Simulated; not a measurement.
# The stack of 1T-TaO2 under 2H-WSSe, shifted by a third of the diagonal between two gates

How do the bands of the stack of 1T-TaO2 under 2H-WSSe, shifted by a third of the diagonal follow a displacement field between two gates?

Main program and level: unnamed code; plane-wave DFT, PBE-D3(BJ), built-in PAW.

## 1. The structure

The cell holds 6 atoms: 2 O, 1 Ta, 1 Se, 1 W and 1 S. Its edges and angles: a = 3.217 Å, b = 3.217 Å, c = 49.157 Å, α = 90.0°, β = 90.0°, γ = 120.0°. Regions: layer 1: 1T-TaO2, 3 atoms (2 O and 1 Ta); layer 2: 2H-WSSe, 3 atoms (1 Se, 1 W and 1 S). Vacuum lies along c.

## 2. Relaxing the slab

The starting cell is a guess, so the in-plane lattice and the atoms are relaxed first, with the slab cut off from its images along the normal.

input.yaml reads:

```yaml
crystal:
  lattice:
    - [3.217245, 0.0, 0.0]
    - [-1.6086225, 2.7862159002, 0.0]
    - [0.0, 0.0, 49.1573824675]
  atoms:
    - { symbol: O, position: [0.6666666667, 0.3333333333, 0.4078736294] }
    - { symbol: Ta, position: [0.0, 0.0, 0.4328197264], spin: 1.0 }
    - { symbol: O, position: [0.3333333333, 0.6666666667, 0.4577658233] }
    - { symbol: Se, position: [0.6666666667, 0.3333333333, 0.5187942965] }
    - { symbol: W, position: [0.3333333333, 0.6666666667, 0.5576637367] }
    - { symbol: S, position: [0.6666666667, 0.3333333333, 0.5921263706] }
  periodic: [true, true, false]
magnetization:
  spin_polarized: true
kpoints:
  mp_grid: { grid: [12, 12, 1] }
hamiltonian:
  xc: pbe
  dispersion: d3bj
scf:
  occupations: { method: fermi_dirac, width: 0.05 }
  convergence: { dr2_threshold: 1.0e-09 }
relax:
  f_tol: 0.004
  max_steps: 90
  cell: {}
output:
  write_potential: true
  write_density: true
  volumetric_format: npy
```

Launch:

```bash
> dft run input.yaml --threads 4 --pin off --max-ram 12288MiB --backend cpu --events-out ev --progress --plain --runs-dir out
```

Numbers of over 12 decimals in the logs are rounded to 6 here.

What it wrote:

```text
Warning: relax.cell: scf.convergence.dr2_threshold = 1e-9 eV is looser than the 1.65205594536e-10 eV advised for a relaxation that steers and ends on the stress (1e-10 eV for each atom of the cell: 6, times the square of relax.cell.stress_2d_tol = 0.05 N/m over 19.1 Å (the atoms' height at the walk's start and 5 Å past either face), 2.624e-2 GPa, over a crystal's default 0.05). What an SCF threshold leaves in a stress goes as its square root, and in the free energy as the threshold itself, and one threshold admits the most on a small cell: [figures from the program's tests cut] Set scf.convergence.dr2_threshold to 1.65205594536e-10 eV or tighter. [rest of the remark cut]
Engine: dft, aarch64-unknown-linux-gnu
Pseudopotentials: kind: paw
Pseudopotential: O, paw, valence charge 6, recommended cutoff 420 eV (normal), O.paw
Pseudopotential: Ta, paw, valence charge 13, recommended cutoff 420 eV (normal), Ta.paw
Pseudopotential: Se, paw, valence charge 16, recommended cutoff 420 eV (normal), Se.paw
Pseudopotential: W, paw, valence charge 14, recommended cutoff 420 eV (normal), W.paw
Pseudopotential: S, paw, valence charge 6, recommended cutoff 420 eV (normal), S.paw
Functional definition: PBE
  parameter kappa = 0.804
  parameter beta = 0.066725
  exchange = pbe_x(kappa = kappa, mu = beta*pi^2/3)
  correlation = pbe_c(beta = beta)
Crystal: 6 atoms, lattice volume = 440.644 Å³
Basis set: ecut = 420 eV, 8745 PW (Γ), exchange–correlation on 48×48×720 points (8 copies of the dense FFT grid, shifted against one another)
Bands: 38, of which v1, the nominal top of the filled ones, is band 31 counted from 1 (30 counted from 0)
Symmetry: 6 space group operations
Space group: P3m1 (ITA 156), of the structure as read, at distance tolerance 7.6e-5 Å
Magnetic group: BNS 156.49 (UNI 1279), of the structure as read, at distance tolerance 7.6e-5 Å
k-points: 19 of 144 (time reversal used)
Non-local potential: O, projectors of the file, l = 0: 2, l = 1: 2, l = 2: 1
Non-local potential: Ta, projectors of the file, l = 0: 3, l = 1: 2, l = 2: 2, l = 3: 1
Non-local potential: Se, projectors of the file, l = 0: 2, l = 1: 2, l = 2: 3, l = 3: 1
Non-local potential: W, projectors of the file, l = 0: 3, l = 1: 2, l = 2: 2, l = 3: 1
Non-local potential: S, projectors of the file, l = 0: 2, l = 1: 2, l = 2: 2
PAW form: soft (Blöchl's): semilocal exchange-correlation on the pseudo side does not see the compensation charge
PAW one-centre angular grid: O, 110 points (default); XC on 64 Gauss nodes
PAW one-centre angular grid: Ta, 590 points (default); XC on 64 Gauss nodes
PAW one-centre angular grid: Se, 590 points (default); XC on 64 Gauss nodes
PAW one-centre angular grid: W, 590 points (default); XC on 64 Gauss nodes
PAW one-centre angular grid: S, 110 points (default); XC on 64 Gauss nodes
Starting moments: Σ|m| = 1 μB on 1 of 6 sites
Initial wavefunctions: pseudopotential atomic-orbital guess
Functional: x = pbe(κ = 0.804, μ = 0.219515), c = pbe(β = 0.066725)
SCF iter   1: F=—  HF=-27830.271212 eV  |F-HF|=—  |Δ(HF+E_count)|=         —  Δρ=2.66e-2 (↑2.66e-2 ↓2.50e-2)  dr2=1.54e1  dr2_m=3.63e-2  M=0.602 μB ∫|m|=0.620 μB  β_m=0.30  ethr=3.10e-3  ⟨swp⟩=14.9  Hψ=9665  notcnv=0
Mixer restart at iter 1: flushing history
preconditioner: auto → LDOS  [metal: Δε(μ)=0.018 eV  Ē_g=8.142 eV  σ=0.050 eV  W_gap=0.09  n_scr=30 (ndim 8)  ℏωp=9.8 eV  f_vac=0.745  D(μ)=1.32/eV (n_scr^D=10)]
spin=Collinear: LDOS preconditioning applied to the charge; magnetization (m = ρ↑ − ρ↓) channel mixes plain (no charge-response kernel on spin).
SCF iter   2: F=—  HF=-27828.622634 eV  |F-HF|=—  |Δ(HF+E_count)|=    1.65e0  Δρ=1.50e-2 (↑1.50e-2 ↓1.46e-2)  dr2=2.69e1  dr2_m=1.75e-2  M=0.558 μB ∫|m|=0.583 μB  β_m=0.33  ethr=3.10e-3  ⟨swp⟩=4.0  Hψ=3235  notcnv=0  defer=62
SCF iter   3: F=—  HF=-27827.770908 eV  |F-HF|=—  |Δ(HF+E_count)|=   8.52e-1  Δρ=1.06e-2 (↑1.06e-2 ↓9.87e-3)  dr2=5.66e0  dr2_m=1.03e-2  M=0.558 μB ∫|m|=0.581 μB  β_m=0.59  ethr=3.10e-3  ⟨swp⟩=2.6  Hψ=2309  notcnv=0  defer=66
SCF iter   4: F=—  HF=-27827.334204 eV  |F-HF|=—  |Δ(HF+E_count)|=   4.37e-1  Δρ=2.36e-3 (↑2.01e-3 ↓2.36e-3)  dr2=1.06e0  dr2_m=1.09e-3  M=0.498 μB ∫|m|=0.510 μB  β_m=0.65  ethr=3.10e-3  ⟨swp⟩=4.2  Hψ=3053  notcnv=0  defer=69
SCF iter   5: F=—  HF=-27827.321705 eV  |F-HF|=—  |Δ(HF+E_count)|=   1.25e-2  Δρ=9.15e-4 (↑9.15e-4 ↓8.95e-4)  dr2=2.92e-2  dr2_m=8.16e-4  M=0.456 μB ∫|m|=0.466 μB  β_m=0.78  ethr=1.74e-3  ⟨swp⟩=1.7  Hψ=1881  notcnv=0  defer=71
SCF iter   6: F=—  HF=-27827.336649 eV  |F-HF|=—  |Δ(HF+E_count)|=         —  Δρ=1.11e-3 (↑1.11e-3 ↓1.01e-3)  dr2=5.21e-2  dr2_m=3.04e-3  M=0.327 μB ∫|m|=0.333 μB  β_m=0.78  ethr=4.79e-5  ⟨swp⟩=3.6  Hψ=3196  notcnv=0  defer=75
SCF iter   7: F=—  HF=-27827.348971 eV  |F-HF|=—  |Δ(HF+E_count)|=   1.23e-2  Δρ=1.32e-3 (↑1.32e-3 ↓1.29e-3)  dr2=1.39e-1  dr2_m=1.23e-3  M=0.271 μB ∫|m|=0.275 μB  β_m=0.33  ethr=4.79e-5  ⟨swp⟩=3.8  Hψ=2801  notcnv=0  defer=74  recentre
SCF iter   8: F=—  HF=-27827.334853 eV  |F-HF|=—  |Δ(HF+E_count)|=   1.41e-2  Δρ=8.90e-4 (↑8.90e-4 ↓7.97e-4)  dr2=2.28e-2  dr2_m=2.09e-3  M=0.299 μB ∫|m|=0.304 μB  β_m=0.21  ethr=4.79e-5  ⟨swp⟩=3.6  Hψ=2757  notcnv=0  defer=69
SCF iter   9: F=—  HF=-27827.333306 eV  |F-HF|=—  |Δ(HF+E_count)|=   1.55e-3  Δρ=6.26e-4 (↑6.26e-4 ↓5.65e-4)  dr2=3.48e-3  dr2_m=1.33e-3  M=0.270 μB ∫|m|=0.274 μB  β_m=0.28  ethr=3.73e-5  ⟨swp⟩=2.0  Hψ=1738  notcnv=0  defer=67
SCF iter  10: F=—  HF=-27827.334316 eV  |F-HF|=—  |Δ(HF+E_count)|=   1.01e-3  Δρ=2.71e-4 (↑2.71e-4 ↓2.53e-4)  dr2=3.65e-4  dr2_m=2.60e-4  M=0.192 μB ∫|m|=0.193 μB  β_m=0.69  ethr=5.70e-6  ⟨swp⟩=2.9  Hψ=2836  notcnv=0  defer=68
SCF iter  11: F=—  HF=-27827.334725 eV  |F-HF|=—  |Δ(HF+E_count)|=   4.09e-4  Δρ=1.50e-4 (↑1.25e-4 ↓1.50e-4)  dr2=3.76e-4  dr2_m=7.14e-5  M=0.131 μB ∫|m|=0.132 μB  β_m=0.75  ethr=5.99e-7  ⟨swp⟩=3.3  Hψ=3165  notcnv=0  defer=68
SCF iter  12: F=—  HF=-27827.334878 eV  |F-HF|=—  |Δ(HF+E_count)|=   1.53e-4  Δρ=9.77e-5 (↑7.11e-5 ↓9.77e-5)  dr2=3.05e-4  dr2_m=2.64e-5  M=0.085 μB ∫|m|=0.085 μB  β_m=0.87  ethr=5.99e-7  ⟨swp⟩=2.9  Hψ=2953  notcnv=0  defer=68
SCF iter  13: F=—  HF=-27827.334958 eV  |F-HF|=—  |Δ(HF+E_count)|=   7.95e-5  Δρ=5.50e-5 (↑4.50e-5 ↓5.50e-5)  dr2=7.99e-5  dr2_m=6.34e-6  M=0.034 μB ∫|m|=0.035 μB  β_m=0.78  ethr=5.00e-7  ⟨swp⟩=3.0  Hψ=3110  notcnv=0  defer=68
SCF iter  14: F=—  HF=-27827.334961 eV  |F-HF|=—  |Δ(HF+E_count)|=   3.15e-6  Δρ=2.19e-5 (↑1.90e-5 ↓2.19e-5)  dr2=7.09e-6  dr2_m=1.07e-6  M=-0.002 μB ∫|m|=0.003 μB  β_m=0.88  ethr=1.31e-7  ⟨swp⟩=3.3  Hψ=3311  notcnv=0  defer=68
[...]
relax step  12: F+E_penalty+E_count = -27828.57908227 eV  Δ(F+E_penalty+E_count) = -2.605e-5 eV  max|allowed force component| = 1.723e-2 eV/Å  Δτ_max = 0.0041 Å  P = +0.009 N/m  Ω = 426.554 Å³  energy of the carried Pulay correction = +5.488e-3 eV  fix = [c, alpha, beta]  reactions: c +0.000 N/m  (9 SCF iters, accepted)
relax step  13: F+E_penalty+E_count = -27828.57907810 eV  Δ(F+E_penalty+E_count) = +4.167e-6 eV  max|allowed force component| = 8.907e-4 eV/Å  Δτ_max = 0.0010 Å  P = +0.004 N/m  Ω = 426.578 Å³  energy of the carried Pulay correction = +5.479e-3 eV  fix = [c, alpha, beta]  reactions: c +0.000 N/m  (7 SCF iters, accepted)
relax step  14: F+E_penalty+E_count = -27828.57454883 eV  Δ(F+E_penalty+E_count) = +4.529e-3 eV  max|allowed force component| = 1.080e-3 eV/Å  Δτ_max = 0.0000 Å  P = -0.104 N/m  Ω = 426.578 Å³  fix = [c, alpha, beta]  reactions: c -0.000 N/m  stress off target by 1.04e-1 N/m on what of the cell is left free  SCF on the basis re-selected at this cell (its energy is not comparable with the rows above)  (7 SCF iters)
relax step  15: F+E_penalty+E_count = -27828.57470372 eV  Δ(F+E_penalty+E_count) = -1.549e-4 eV  max|allowed force component| = 3.055e-3 eV/Å  Δτ_max = 0.0016 Å  P = +0.008 N/m  Ω = 426.237 Å³  energy of the carried Pulay correction = +1.352e-4 eV  fix = [c, alpha, beta]  reactions: c +0.000 N/m  (8 SCF iters, accepted)
iter 1 solved again at ethr=9.69e-8 eV; its pass at ethr=3.10e-3 eV (dr2=5.91e-5 eV) is discarded
SCF iter   1: F=—  HF=-27828.574733 eV  |F-HF|=—  |Δ(HF+E_count)|=         —  Δρ=9.02e-7 (↑8.36e-7 ↓9.02e-7)  dr2=3.25e-9  dr2_m=3.68e-10  M=0.991 μB ∫|m|=1.001 μB  β_m=0.65  ethr=9.69e-8  ⟨swp⟩=6.8  Hψ=17690  notcnv=0
eigensolver tolerance schedule: the retry pair's looser diagonalisation over-reported the residual by 18212.58 of it (diagonalisation noise at 1.32 of the residual, at the tolerance the schedule requests for it); recorded, not acted on — ethr = c·dr2/N_el stays at c = 1.0e-1
preconditioner: auto → LDOS  [metal: Δε(μ)=0.136 eV  Ē_g=9.957 eV  σ=0.050 eV  W_gap=0.48  n_scr=26 (ndim 8)  ℏωp=10.6 eV  f_vac=0.766  D(μ)=0.93/eV (n_scr^D=8)]
spin=Collinear: LDOS preconditioning applied to the charge; magnetization (m = ρ↑ − ρ↓) channel mixes plain (no charge-response kernel on spin).
SCF iter   2: F=—  HF=-27828.574608 eV  |F-HF|=—  |Δ(HF+E_count)|=   1.26e-4  Δρ=5.06e-7 (↑5.06e-7 ↓4.16e-7)  dr2=4.79e-9  dr2_m=1.02e-10  M=0.991 μB ∫|m|=1.001 μB  β_m=0.30  ethr=5.32e-12  ⟨swp⟩=7.9  Hψ=7092  notcnv=0
SCF iter   3: F=—  HF=-27828.574608 eV  |F-HF|=—  |Δ(HF+E_count)|=   2.56e-9  Δρ=4.37e-7 (↑4.37e-7 ↓3.81e-7)  dr2=9.42e-10  dr2_m=1.00e-10  M=0.991 μB ∫|m|=1.001 μB  β_m=0.41  ethr=5.32e-12  ⟨swp⟩=3.1  Hψ=2156  notcnv=0
SCF iter   4: F=-27828.574608 eV  HF=-27828.574608 eV  |F-HF|=5.61e-9  |Δ(HF+E_count)|=   4.35e-9  Δρ=2.75e-7 (↑2.75e-7 ↓2.35e-7)  dr2=5.04e-10  dr2_m=4.96e-11  M=0.991 μB ∫|m|=1.001 μB  ethr=1.54e-12  ⟨swp⟩=15.6  Hψ=12966  notcnv=0
SCF 16 converged in 4 iterations: F = -27828.574608 eV  dr2 = 5.04e-10
relax step  16: F+E_penalty+E_count = -27828.57460763 eV  Δ(F+E_penalty+E_count) = +9.608e-5 eV  max|allowed force component| = 3.055e-3 eV/Å  Δτ_max = 0.0000 Å  P = +0.006 N/m  Ω = 426.237 Å³  fix = [c, alpha, beta]  reactions: c +0.000 N/m  stress off target by 6.21e-3 N/m on what of the cell is left free  SCF on the basis re-selected at this cell (its energy is not comparable with the rows above)  (4 SCF iters)
basis re-selected at this cell: Δ(F+E_penalty+E_count) = +9.608e-5 eV, ΔP = -0.002 N/m vs the last step (what re-selecting the basis moved, of the pressure what is left beyond the Pulay correction that the steps carried, after the strain that the cell walked since its last selection, with what the two solves' SCF thresholds leave and, on support functions, any second-order correction that the steps lacked; it is no m [...]
WARN: The output density's exchange-correlation potential varies sharply where the density is thin. Do not read a vacuum level from v_tot or v_xc, or from such a field of the output density. On a cell that repeats whose density bears no net charge and no dipole along the vacuum's axis use v_es (v_loc + v_h of the components); under efield.dipole_correction with no amplitude use v_es + v_field, which holds any externa [...]
SCF converged after 4 iterations
Magnetization: 0.9906 μB (30.9953 up, 30.0047 down)
Absolute magnetization: 1.0029 μB (∫|ρ↑−ρ↓|, with the PAW one-centre terms)
Spin contamination: 0.0032 ħ² per cell (⟨S²⟩ above its minimum at these occupations)
Per-site moments (μB) at R_I (Å): [(0.040781, 0.862719), (0.403614, 0.860585), (0.040656, 0.860585), (0.000661417, 1.039972), (0.00148646, 0.991959), (0.000268723, 0.991959)]
Free energy (F): -27828.574608 eV
Harris-Foulkes:  -27828.574608 eV  (|F-HF|=5.61e-9)
Internal energy: -27828.566509 eV  (E = F + TS)
E sigma→0 (E₀):  -27828.570558 eV
Entropy (-TS):   -0.008099 eV (-1.350 meV/atom)
Fermi energy:    -4.830305 eV
--- Per-component energies (eV) ---
  E_band       = -1778.420435
  E_kinetic    = 1394.322037
  E_local      = -358363.093763  (includes V_loc(G=0)·N_el)
  E_nonlocal   = -456.933368
  E_hartree    = 178280.147301
  E_xc         = -835.207305
  E_vxc        = -817.966427  (∫ρ·V_xc dr)
  E_paw        = -19786.577091  (= ΣΔE_a)
  E_vpaw       = -95.044823  (= ΣTr[D̂ρ^β])
  E_aug_tail   = 0.004521  (compensation charges beyond the density's cutoff)
  E_ewald      = 171940.449402
  E_disp       = -1.678243  (pairwise vdW)
  E_smearing   = -0.008099  (= −TS)
  E_closure    = -0.000000  (closes the sum)
  Σ components = -27828.574608   (vs F -27828.574608, Δ=0.00e0)
--- Forces (eV/Å), atoms counted from 1 ---
  atom   1  O      0.00000000     0.00000000     0.00028093
  atom   2  Ta     0.00000000     0.00000000     0.00030936
  atom   3  O      0.00000000     0.00000000    -0.00068095
  atom   4  Se     0.00000000     0.00000000     0.00130308
  atom   5  W      0.00000000     0.00000000     0.00184053
  atom   6  S      0.00000000     0.00000000    -0.00305521
  max |Σ_I F_I| component: 2.26e-6 eV/Å
--- 2D stress c σ (N/m, compression-positive) ---
        0.006213       0.000000       0.000000
       -0.000000       0.006213       0.000000
        0.000000       0.000000       0.000000
  P = ½ c Tr σ = 0.0062 N/m
--- Band table (eV; the first three rows and the last of 38) ---
  k-point 0 ↑: bands = [... 27 lower, -6.3614, -6.3614, -5.6626, -5.3161, -5.3161, -3.9515, -2.2109, -2.2109, ... 3 higher]
  k-point 1 ↑: bands = [... 27 lower, -6.5267, -6.4426, -5.6763, -5.2702, -5.1265, -3.8416, -2.4595, -2.3206, ... 3 higher]
  k-point 2 ↑: bands = [... 27 lower, -6.8023, -6.7250, -5.8474, -5.2458, -4.6713, -3.6774, -3.1021, -2.4506, ... 3 higher]
  k-point 18 ↓: bands = [... 27 lower, -8.7074, -7.8351, -5.3215, -4.1688, -3.2466, -3.2333, -3.1891, -2.3692, ... 3 higher]
  the weakly bound empty levels are not read free of the cell's end (no_gap_told)
--- Relaxed structure (14 steps of the walk, 14 accepted, 2 SCFs on fresh bases) ---
  F+E_penalty+E_count = -27828.57460763 eV   max|allowed force component| = 3.055e-3 eV/Å   (the final SCF, on the basis selected at the relaxed cell)
  cell:  # Å, volume = 426.2372 Å³
    - [3.164215, -1.9625085323347736e-18, 0]
    - [-1.582107, 2.740290, 0]
    - [0, 0, 49.1573824675]
  atoms:
    - { symbol: O, position: [0.666667, 0.333333, 0.417001] }
    - { symbol: Ta, position: [-2.5621729967834703e-17, -1.8503717076815165e-17, 0.437714] }
    - { symbol: O, position: [0.333333, 0.666667, 0.458209] }
    - { symbol: Se, position: [0.666667, 0.333333, 0.517206] }
    - { symbol: W, position: [0.333333, 0.666667, 0.552551] }
    - { symbol: S, position: [0.666667, 0.333333, 0.584363] }
```

It took 8.9 min on 4 threads of Arm Neoverse V1, shared host; peak memory 1.1 GiB.

The steps of the relaxation:

| step | energy less that of the first step (eV) | largest force component (eV/Å) | volume (Å³) |
| --- | --- | --- | --- |
| 1 | 0.0000 | 2.8488 | 440.64 |
| 2 | -1.1264 | 1.1968 | 428.86 |
| 3 | -1.2212 | 0.3138 | 415.22 |
| 4 | -1.2256 | 0.1622 | 419.71 |
| 5 | -1.2346 | 0.0838 | 420.67 |
| 6 | -1.2363 | 0.0155 | 419.72 |
| 7 | -1.2363 | 0.0144 | 420.15 |
| 8 | -1.2365 | 0.1100 | 420.90 |
| 9 | -1.2402 | 0.2117 | 423.72 |
| 10 | -1.2430 | 0.1008 | 427.40 |
| 11 | -1.2441 | 0.0325 | 426.55 |
| 12 | -1.2441 | 0.0172 | 426.55 |
| 13 | -1.2441 | 0.0009 | 426.58 |
| 14* | -1.2396 | 0.0011 | 426.58 |
| 15 | -1.2397 | 0.0031 | 426.24 |
| 16* | -1.2396 | 0.0031 | 426.24 |

Relaxation steps marked * repeat the geometry before them on a plane-wave basis chosen anew for their cell, so energy and pressure can jump there.

Forces are held to the 6 operations that the run works with; a distortion that breaks them can't arise in this run.

| cell as run | before | after | change |
| --- | --- | --- | --- |
| a (Å) | 3.217 | 3.164 | -1.6 % |
| b (Å) | 3.217 | 3.164 | -1.6 % |

The atoms that moved most (Å, along periodic axes as changes of fractional coordinates times the final cell, across vacuum about the mean position):

| atom | dx | dy | dz | length |
| --- | --- | --- | --- | --- |
| O1 | 0.000 | 0.000 | 0.449 | 0.449 |
| S6 | 0.000 | 0.000 | -0.382 | 0.382 |
| W5 | 0.000 | 0.000 | -0.251 | 0.251 |
| Ta2 | 0.000 | 0.000 | 0.241 | 0.241 |
| Se4 | 0.000 | 0.000 | -0.078 | 0.078 |
| O3 | 0.000 | 0.000 | 0.022 | 0.022 |

The relaxed structure:

```xyz
6
Lattice="3.1642 0.0000 0.0000 -1.5821 2.7403 0.0000 0.0000 0.0000 49.1574" Properties=species:S:1:pos:R:3
O     1.5821    0.9134   20.4987
Ta    0.0000    0.0000   21.5169
O     0.0000    1.8269   22.5244
Se    1.5821    0.9134   25.4245
W     0.0000    1.8269   27.1620
S     1.5821    0.9134   28.7257
```

This step gave:

| Property | Result |
| --- | --- |
| energy at zero smearing | -27828.5706 eV |
| total moment | 0.9906 μB |
| site moments | 0.04078, 0.4036, 0.04066, 6.61e-4, 0.001486, 2.69e-4 μB |

Site moment by atom:

| atom | site moment (μB) |
| --- | --- |
| O1 | 0.041 |
| Ta2 | 0.404 |
| O3 | 0.041 |
| Se4 | 0.001 |
| W5 | 0.001 |
| S6 | 0.000 |

The lattice constant a goes from 3.217 to 3.164 Å.

[end of part 1 of 3]

[Logs are printed without paths, hosts, clocks, repeated set-up lines and the standing remarks that a program may print on its own settings, such as how far it seeks lower states.]

[Hosts, paths, dates, database ids (printed as entryN), source tags and the programs' standing remarks are cut or masked in the printed files.]

[Maps of the electrostatic potential energy from the program leave out the sawtooth potential of an applied field or a dipole correction, so their vacuum need not be flat; planar profiles and work functions include it.]
